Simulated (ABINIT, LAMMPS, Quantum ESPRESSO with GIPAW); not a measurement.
# Ge3Si11O28: predicting 73Ge, 17O and 29Si parameters site by site

The model is an amorphous germanium-doped silica of 42 atoms, Ge3Si11O28, relaxed by DFT.

```
Ge Si O
1.0
     8.22631   -0.33738   -0.19877
    -0.34011    8.37848   -0.08096
    -0.19516   -0.07749    8.36551
Ge Si O
3 11 28
Cartesian
  2.6314 3.9511 1.3548
  3.9981 4.4370 6.9755
  7.2313 0.2218 6.2970
  2.9208 1.6443 5.5346
  6.9826 6.4439 1.5341
  0.0797 6.3036 5.5104
  7.0782 4.5919 7.5417
  6.8640 4.3031 3.5971
  3.7941 7.5958 6.9031
  0.1274 2.3932 0.7868
  0.1406 2.1646 4.0071
  4.5801 -0.3663 1.7684
  4.4689 2.2870 3.1919
  1.5649 6.6465 2.7917
  5.7245 4.1657 6.6972
  1.6293 5.2973 1.8654
  1.5389 1.6529 4.6597
  2.9794 7.4691 2.6125
  -0.0599 7.7598 6.2000
  6.9788 6.1068 -0.0698
  1.7269 2.6774 0.5344
  6.8760 5.6062 4.5796
  3.9986 4.4633 0.3762
  6.7993 4.9524 2.1348
  7.6095 0.8486 7.9152
  1.2975 6.3496 4.3963
  0.2019 7.4062 2.2309
  4.1269 1.3883 4.4861
  3.4859 6.0446 6.4074
  3.0669 3.1192 6.2504
  4.7742 1.2537 1.9671
  8.1714 1.5954 2.1719
  5.7096 7.3553 1.9908
  3.8759 7.6868 0.1534
  5.6518 3.2649 3.6671
  0.1458 5.1871 6.7363
  7.5995 3.4428 0.1874
  -0.0025 3.7915 4.1347
  3.2150 3.2651 2.8503
  3.0230 0.3358 6.5101
  5.2618 7.9988 6.3411
  7.2119 1.1387 4.7695
```

Atoms are numbered through the whole cell, in this order.

| atom | surroundings | further | mean bond (Å) | bridge angle (°) |
| --- | --- | --- | --- | --- |
| Ge1 | Ge[4] | next 1 Ge, 3 Si | 1.756 | 133 |
| Ge2 | Ge[4] | next 1 Ge, 3 Si | 1.774 | 138 |
| Ge3 | Ge[4] | next 4 Si | 1.762 | 147 |
| Si4 | Q4 | next 1 Ge, 3 Si | 1.634 | 145 |
| Si5 | Q4 | next 4 Si | 1.635 | 136 |
| Si6 | Q4 | next 1 Ge, 3 Si | 1.644 | 129 |
| Si7 | Q4 | next 1 Ge, 3 Si | 1.645 | 134 |
| Si8 | Q4 | next 4 Si | 1.617 | 134 |
| Si9 | Q4 | next 2 Ge, 2 Si | 1.637 | 149 |
| Si10 | Q4 | next 2 Ge, 2 Si | 1.641 | 146 |
| Si11 | Q4 | next 1 Ge, 3 Si | 1.645 | 143 |
| Si12 | Q4 | next 4 Si | 1.637 | 149 |
| Si13 | Q4 | next 1 Ge, 3 Si | 1.619 | 138 |
| Si14 | Q4 | next 1 Ge, 3 Si | 1.649 | 142 |
| O15 | bridging Ge-O-Si | - | 1.711 | 133 |
| O16 | bridging Ge-O-Si | - | 1.696 | 145 |
| O17 | bridging Si-O-Si | - | 1.631 | 161 |
| O18 | bridging Si-O-Si | - | 1.651 | 152 |
| O19 | bridging Ge-O-Si | - | 1.683 | 136 |
| O20 | bridging Si-O-Si | - | 1.644 | 129 |
| O21 | bridging Ge-O-Si | - | 1.704 | 124 |
| O22 | bridging Si-O-Si | - | 1.639 | 117 |
| O23 | bridging Ge-O-Ge | - | 1.768 | 130 |
| O24 | bridging Si-O-Si | - | 1.610 | 135 |
| O25 | bridging Ge-O-Si | - | 1.703 | 154 |
| O26 | bridging Si-O-Si | - | 1.652 | 141 |
| O27 | bridging Si-O-Si | - | 1.655 | 130 |
| O28 | bridging Si-O-Si | - | 1.615 | 126 |
| O29 | bridging Ge-O-Si | - | 1.719 | 134 |
| O30 | bridging Ge-O-Si | - | 1.707 | 153 |
| O31 | bridging Si-O-Si | - | 1.637 | 134 |
| O32 | bridging Si-O-Si | - | 1.662 | 152 |
| O33 | bridging Si-O-Si | - | 1.634 | 151 |
| O34 | bridging Si-O-Si | - | 1.615 | 159 |
| O35 | bridging Si-O-Si | - | 1.602 | 160 |
| O36 | bridging Si-O-Si | - | 1.659 | 121 |
| O37 | bridging Si-O-Si | - | 1.626 | 153 |
| O38 | bridging Si-O-Si | - | 1.638 | 125 |
| O39 | bridging Ge-O-Si | - | 1.686 | 132 |
| O40 | bridging Si-O-Si | - | 1.641 | 139 |
| O41 | bridging Ge-O-Si | - | 1.682 | 163 |
| O42 | bridging Ge-O-Si | - | 1.717 | 135 |

Estimate the calculated NMR parameters of the sites listed (PBE; shieldings by GIPAW, field gradients by a separate PAW run).

To turn shieldings into shifts, lines fitted to measured solids are used. 17O: δ = (262.7 − σ) / 1.179, zero at liquid water, fitted to 6 measured sites in Al2O3, Li2SO4·H2O, MgO and SiO2, with a scatter of 5.2 ppm (standard error over the points kept); 29Si: δ = (302.9 − σ) / 1.311, zero at TMS, fitted to 7 measured sites in BaSiO3, Li2Si2O5, LiAlSi2O6, SiO2, SrLi2SiO4 and Zn4Si2O7(OH)2·H2O, with a scatter of 0.98 ppm (standard error over the points kept). Those crystals were relaxed in atoms and cell by pw.x. The σ that goes into the lines is σ_iso plus the shape term of a spherical sample, 7.6 ppm here. The silicon line rests on four-coordinate oxides alone. Of the shifts, some of 29Si (fitted from -108.5 to -68 ppm) lie beyond the fitted range, where the error can exceed the scatter.

σ_iso holds no macroscopic shape term. The field-gradient run gave no result, so no couplings are given.

| atom | σ_iso (ppm) | span (ppm) | δ_iso (ppm) |
| --- | --- | --- | --- |
| Ge1 | 1361 | 61 | - |
| Ge2 | 1394 | 51 | - |
| Ge3 | 1433 | 37 | - |
| Si4 | 435.4 | 23.9 | -106.8 |
| Si5 | 426.2 | 40.7 | -99.9 |
| Si6 | 416.9 | 38.6 | -92.7 |
| Si7 | 422.9 | 13.8 | -97.3 |
| Si8 | 419.2 | 14.4 | -94.5 |
| Si9 | 439.4 | 27.1 | -109.9 |
| Si10 | 433.1 | 25.2 | -105.1 |
| Si11 | 431.2 | 14.6 | -103.7 |
| Si12 | 439.0 | 10.6 | -109.6 |
| Si13 | 422.2 | 8.0 | -96.8 |
| Si14 | 431.1 | 19.2 | -103.5 |
| O15 | 177.0 | - | 66.2 |
| O16 | 191.5 | - | 54.0 |
| O17 | 206.3 | - | 41.3 |
| O18 | 213.7 | - | 35.1 |
| O19 | 182.3 | - | 61.7 |
| O20 | 192.2 | - | 53.3 |
| O21 | 176.0 | - | 67.0 |
| O22 | 174.3 | - | 68.5 |
| O23 | 180.5 | - | 63.2 |
| O24 | 175.3 | - | 67.6 |
| O25 | 205.2 | - | 42.3 |
| O26 | 194.8 | - | 51.1 |
| O27 | 190.0 | - | 55.2 |
| O28 | 189.1 | - | 56.0 |
| O29 | 191.9 | - | 53.6 |
| O30 | 206.8 | - | 41.0 |
| O31 | 209.1 | - | 39.0 |
| O32 | 202.8 | - | 44.3 |
| O33 | 209.6 | - | 38.6 |
| O34 | 204.9 | - | 42.6 |
| O35 | 205.1 | - | 42.4 |
| O36 | 185.5 | - | 59.0 |
| O37 | 190.5 | - | 54.8 |
| O38 | 175.4 | - | 67.6 |
| O39 | 186.9 | - | 57.8 |
| O40 | 202.3 | - | 44.7 |
| O41 | 210.4 | - | 37.9 |
| O42 | 167.0 | - | 74.7 |

Over the 11 sites of class Q4, δ_iso falls with the mean bridging angle, by 0.87 ppm for each degree (correlation -0.97). The shares of structural units belong to this one small cell, cooled at 20 K/ps, and are not those of a real glass. The response used a single k-point, (¼, ¼, ¼). In tests on three oxide cells of about 25 atoms that left errors of 1 to 3.5 ppm on Si and Al, under 1 ppm on B, Li and H and 5 to 12 ppm on O (r.m.s., against a shifted 2×2×2 mesh); other nuclei were not tested. Spans missed by up to 10 ppm on Si and Al and by tens of ppm on O, so none are given for anions. gipaw.x counted a few levels as not converged, no more than the empty bands of the run.

Measured cost of this study's runs, whether or not they are used above (PBE, Si11Ge3O28, 42 atoms, k-mesh 1×1×1, cutoff 50 Ry), all on 8 MPI ranks of Arm Neoverse N1, shared host:

| program | run | wall time |
| --- | --- | --- |
| Quantum ESPRESSO's pw.x | SCF | 2.7 min |
| Quantum ESPRESSO's gipaw.x | NMR shieldings | 26 min |

Each time is that of one step. Some steps read the files of earlier runs, which need not all be listed here.

[Logs are printed without paths, hosts, clocks, repeated set-up lines and the standing remarks that a program may print on its own settings, such as how far it seeks lower states.]

[Hosts, paths, dates, database ids (printed as entryN), source tags and the programs' standing remarks are cut or masked in the printed files.]

[Where a shifted k mesh is named, it is that of the shielding runs; field gradients and relaxations by the unnamed code can have run on the unshifted mesh.]

[This study's Quantum ESPRESSO runs used a patched development version (8.0dev).]
